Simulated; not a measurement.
## From PBEsol to G0W0: GeH (hydrogen-terminated (001) film, symmetric dihydride, 4 layers)

Aim: the quasiparticle gap of GeH (hydrogen-terminated (001) film, symmetric dihydride, 4 layers), starting from PBEsol.

Main program and level: unnamed code; PBEsol, then G0W0 on it, plane waves, PAW.

This is a report of a sequence of runs, with most program output left out.

**1. Set-up**

The cell holds 8 atoms: 4 Ge and 4 H. Its edges and angles: a = 4.001 Å, b = 4.001 Å, c = 35.300 Å, α = 90.0°, β = 90.0°, γ = 90.0°. It derives from Ge. Vacuum lies along c.

The structure was relaxed with PBEsol (ions only). The runs that relaxed it are not among those shown. The Coulomb interaction is cut off across the vacuum.

**2. The PBEsol band structure**

The cheap functional maps the bands first; the places of the edges decide which points the dearer methods must see.

This step: DFT, PBEsol, plane waves, PAW; PAW set soft_1.

input.yaml

```yaml
crystal:
  lattice:
    - [4.000810168, 0.0, 0.0]
    - [0.0, 4.000810168, 0.0]
    - [0.0, 0.0, 35.3]
  atoms:
    - { symbol: Ge, position: [0.0, 0.0, 0.4410317727] }
    - { symbol: Ge, position: [1.0, 0.5, 0.4800650384] }
    - { symbol: Ge, position: [0.5, 0.5, 0.5199349616] }
    - { symbol: Ge, position: [0.5, 1.0, 0.5589682273] }
    - { symbol: H, position: [0.3043042595, 1.0, 0.4145219567] }
    - { symbol: H, position: [0.6956957405, 1.0, 0.4145219567] }
    - { symbol: H, position: [0.1956957405, 1.0, 0.5854780433] }
    - { symbol: H, position: [0.8043042595, 0.0, 0.5854780433] }
  periodic: [true, true, false]
kpoints:
  mp_grid: { grid: [6, 6, 1] }
  band_path:
    path: [[0, 0, 0], [0.5, 0, 0], [0.5, 0.5, 0], [0, 0.5, 0], [0, 0, 0]]
    npoints: 10
hamiltonian:
  xc: pbesol
  pseudopotentials: { kind: paw, paw: { folder: soft_1 }, xc_functional: pbe }
scf:
  occupations: { method: fermi_dirac, width: 0.02 }
  n_extra_bands: 6
output:
  eigenvalues: true
  write_density: true
  write_potential: true
  elf: true
  volumetric_format: npy
```

Started as:

```console
$ dft run input.yaml --threads 3 --pin off --max-ram 92160MiB --backend cuda --events-out ev --progress --plain --runs-dir out --devices 1 --max-vram 13GiB
```

It took 19 s on 1 × NVIDIA H100 80GB HBM3 (shared by 6 runs) with 3 threads of AMD EPYC 7R13 (Zen 3), shared host; peak memory 1.1 GiB.

This step gave:

* filled bands: 30
* gap: 1.891 eV
* valence top at: Γ
* conduction bottom at: Γ
* least direct gap: 1.891 eV
* cell height: 35.30 Å
* thickness between outer atoms: 6.035 Å
* ionisation potential (top face): 5.070 eV
* electron affinity (top face): 3.179 eV

The gap is direct, at Γ.

The electronic bands at the labelled points (eV, zero at the top of the highest nominally filled band):

```
  point  band 27  band 28  band 29  band 30  band 31  band 32  band 33  band 34
      Γ    -1.56    -1.47    -0.01     0.00     1.89     2.05     2.28     4.31
halfway    -2.15    -1.21    -0.62    -0.03     2.05     2.58     3.60     5.06
      X    -1.52    -1.52    -0.44    -0.44     2.34     2.34     4.19     4.19
halfway    -2.21    -2.21    -1.71    -1.71     3.03     3.03     4.28     4.28
      S    -2.47    -2.47    -2.41    -2.41     2.96     2.96     3.17     3.17
halfway    -2.86    -2.31    -1.77    -1.76     3.23     3.39     3.58     3.96
      Y    -1.69    -1.34    -1.29    -0.49     1.95     2.76     4.33     5.03
halfway    -1.85    -1.44    -1.25    -0.15     2.15     2.94     4.03     4.78
      Γ    -1.56    -1.47    -0.01     0.00     1.89     2.05     2.28     4.31
```

Electrostatic potential energy in the ca plane at fractional y = 0.000, with atoms of Ge and H within 0.2 Å of it. With pseudopotentials it is smooth inside the atoms' cores, unlike the true potential.

Ten even steps from '0' (-27 eV) to '9' (0 eV), each cell a mean:
```
99999972011068999999998679999999999999999999
99999974100379999998885028999999999999999999
99999810455789999987543038999999999999999999
99999700688999999862001479999999999999999999
99999866899999999840110379999999999999999999
99999988999999999840110279999999999999999999
99999833799999999851000489999999999999999999
99999700577899999975223258999999999999999999
99999842322589999998774018999999999999999999
99999973000168999999997248999999999999999999
99999971121058999999998889999999999999999999
```
Columns run along c (16.0 Å, from fractional 0.35 to 0.80 of the cell; values clipped at the 3rd and 97th percentile), rows up along a (4.0 Å). Atoms in or near the plane, at fractional coordinates: Ge at (0.44, 0.00), Ge at (0.56, 0.50), H at (0.41, 0.30), H at (0.41, 0.70), H at (0.59, 0.20), H at (0.59, 0.80).

ELF in the ca plane at fractional y = 0.000, with atoms of Ge and H within 0.2 Å of it. It is the smooth field of the valence electrons, not physical close to the nuclei.

Ten even steps from '0' (0.00 × 1e-1) to '9' (9.98 × 1e-1), each cell a mean:
```
00012454211343100000136775200000000000000000
00136898533442000012379999730000000000000000
00158999864321000133469999841000000000000000
00137999963110001344336898520000000000000000
00013566521000001443222554200000000000000000
00001344310000002442232443100000000000000000
00025899852100001343224676310000000000000000
00158999964210000234458999731000000000000000
00148999744432000023479999841000000000000000
00014676322443100001258997410000000000000000
00001343241344100000013432100000000000000000
```
Columns run along c (16.0 Å, from fractional 0.35 to 0.80 of the cell), rows up along a (4.0 Å). Atoms in or near the plane, at fractional coordinates: Ge at (0.44, 0.00), Ge at (0.56, 0.50), H at (0.41, 0.30), H at (0.41, 0.70), H at (0.59, 0.20), H at (0.59, 0.80).

**3. The quasiparticle correction**

G0W0 replaces the xc potential by the self-energy, built once from these orbitals. Only a window of levels is corrected, while the sums run over the empty bands that the input names. This step takes PAW set soft_1 files.

This step: G0W0 on PBEsol, plane waves, PAW; PAW set soft_1.

input.yaml, the sections that differ from step 2:

```yaml
kpoints:
  mp_grid: { grid: [4, 4, 1] }
scf:
  occupations: { method: fixed }
  convergence: { dr2_threshold: 1.0e-10 }
gw:
  n_empty_bands: 833
  ecut_chi: 75.0
  qp_bands: [v2, c2]
  qp_kpoints: band_edges
  screening: { model: contour_deformation }
# crystal, hamiltonian: as in step 2
# output: removed
```

Run time: 40 s. Hardware: 1 × NVIDIA H100 80GB HBM3 (shared by 6 runs) with 3 threads; peak memory 3.6 GiB; 67 s of CPU time.

Numbers from this step:

| Quantity | Value |
| --- | --- |
| bands summed | 863 |
| plane waves in the screening matrix | 797 |
| q-points in the mesh | 16 |
| G0W0 gap on the mesh | 2.923 eV |
| k of the valence top | 0, 0, 0 |
| k of the conduction bottom | 0, 0, 0 |
| starting gap on the mesh | 1.887 eV |
| Z at the valence top | 0.7397 |
| Z at the conduction bottom | 0.7507 |
| least direct G0W0 gap on the computed points | 2.923 eV |

The gap on the mesh goes from 1.89 eV to 2.92 eV, a correction of +1.04 eV, though a band edge has moved to another state.

Limits: finite bands, cutoff and mesh; coarse mesh for a sheet; no spin-orbit coupling. v1 is the top filled band, c1 the lowest empty one. The levels before and after the correction (eV, zero at the valence-band top of each column):

```
           conduction bottom  valence top
Kohn-Sham               1.89         0.00
     G0W0               2.92         0.00
```

```
           level  occupation  energy (eV)
Kohn-Sham   Γ v2           2       -0.011
Kohn-Sham   Γ v1           2        0.000
Kohn-Sham   Γ c1           0        1.887
Kohn-Sham   Γ c2           0        2.041
     G0W0   Γ v2           2        0.000
     G0W0   Γ v1           2       -0.136
     G0W0   Γ c1           0        3.056
     G0W0   Γ c2           0        2.923
```

The parts of the quasiparticle energy at the two band edges (eV; QP = start + Σx + Σc − Vxc):

```
 run               edge  start      Σx     Σc     Vxc     Z     QP
G0W0        valence top  -5.05  -15.25   1.06  -13.71  0.74  -5.54
G0W0  conduction bottom  -3.00   -7.46  -3.48  -11.32  0.75  -2.62
```

 Where G0W0 reorders the edges (G0W0), the two states listed lie further apart at the start than the starting gap.

**4. What spin-orbit coupling does to the gap**

Spin-orbit coupling can split or shift the edges; a non-collinear run measures by how much.

This step: DFT, PBEsol with spin-orbit coupling, plane waves, PAW; PAW set soft_1.

input.yaml: that of step 3 with these lines changed.

```diff
@@ -16,14 +16,16 @@
 kpoints:
-  mp_grid: { grid: [4, 4, 1] }
+  mp_grid: { grid: [6, 6, 1] }
+  band_path:
+    path: [[0.0, 0.0, 0.0], [0.5, 0.0, 0.0], [0.5, 0.5, 0.0], [0.0, 0.5, 0.0]]
+    npoints: 1
 hamiltonian:
   xc: pbesol
-  pseudopotentials: { kind: paw, paw: { folder: soft_1 }, xc_functional: pbe }
+  pseudopotentials: { kind: paw_fr, paw: { folder: soft_1 }, xc_functional: pbe }
 scf:
   occupations: { method: fixed }
-  convergence: { dr2_threshold: 1.0e-10 }
-gw:
-  n_empty_bands: 833
-  ecut_chi: 75.0
-  qp_bands: [v2, c2]
-  qp_kpoints: band_edges
-  screening: { model: contour_deformation }
+  n_extra_bands: 12
+magnetization:
+  noncollinear: true
+  spin_orbit: true
+output:
+  eigenvalues: true
```

Elapsed: 11 s, on 1 × NVIDIA H100 80GB HBM3 (shared by 6 runs) with 3 threads; peak memory 1.1 GiB; 15 s of CPU time.

Numbers from this step:

* gap: 1.827 eV
* valence top at: Γ
* conduction bottom at: Γ
* least direct gap: 1.827 eV
* cell height: 35.30 Å
* thickness between outer atoms: 6.035 Å
* ionisation potential (top face): 5.003 eV
* electron affinity (top face): 3.176 eV

The gap stands −0.06 eV against PBEsol.

With spin-orbit coupling the PBEsol gap goes from 1.891 eV to 1.827 eV, a change of −0.065 eV, read at the same corners and edge points and on the mesh. G0W0 puts an edge on another state, which the coupling shifts by another amount, so no sum is formed.

**5. Results**

| Quantity | Value |
| --- | --- |
| PBEsol gap | 1.89 eV, direct |
| G0W0 gap on the mesh | 2.92 eV, from k = Γ to k = Γ |
| GW settings | 4×4×1 mesh, 833 empty bands, screening to 75 eV, PAW set soft_1 files |
| known limits | not at the basis limit; coarse mesh for a sheet; no spin-orbit coupling |

G0W0 changes the gap by +1.04 eV, from 1.89 eV to 2.92 eV on the mesh. The two states that bound the G0W0 gap shift by −0.49 and +0.38 eV on the run's own scale; in a sheet such absolute shifts are far from their band limit. G0W0 reorders the edges: its gap runs from Γ to Γ, states that lie 2.05 eV apart in PBEsol. Like for like they move by +0.87 eV; the correction varies over the zone, so a rigid shift is only rough here. Z is 0.74 and 0.75 at the edges, as usual for well-defined quasiparticles. The GW step took 40 s, about 2.2 times the 19 s of the PBEsol step. Bands and cutoff are finite, so the gap is not at the basis limit. The miss can reach some tenths of an eV and take either sign; the mesh is an error of its own. In a film the band edges may be surface states, so its gap need not approach the bulk's. At these cutoffs the gaps of films stand short of the band limit, often by tenths of an eV, while the trend with thickness is less touched. The mesh in the plane is coarse for a sheet; gap and any exciton binding can still move on denser ones. The many-body steps are scalar-relativistic: spin-orbit coupling is not in them.

[Paths, hosts, dates, memory and timing lines, banners, echoed tables and standing remarks are left out of the program output.]

[Logs are printed without paths, hosts, clocks, repeated set-up lines and the standing remarks that a program may print on its own settings, such as how far it seeks lower states.]

[Runs of the session that timed out or met a known fault of the program may be left out.]

[Cells called generated may have been cut or substituted from an entry of the Crystallography Open Database or the Materials Project.]

[Hosts, paths, dates, database ids (printed as entryN), source tags and the programs' standing remarks are cut or masked in the printed files.]
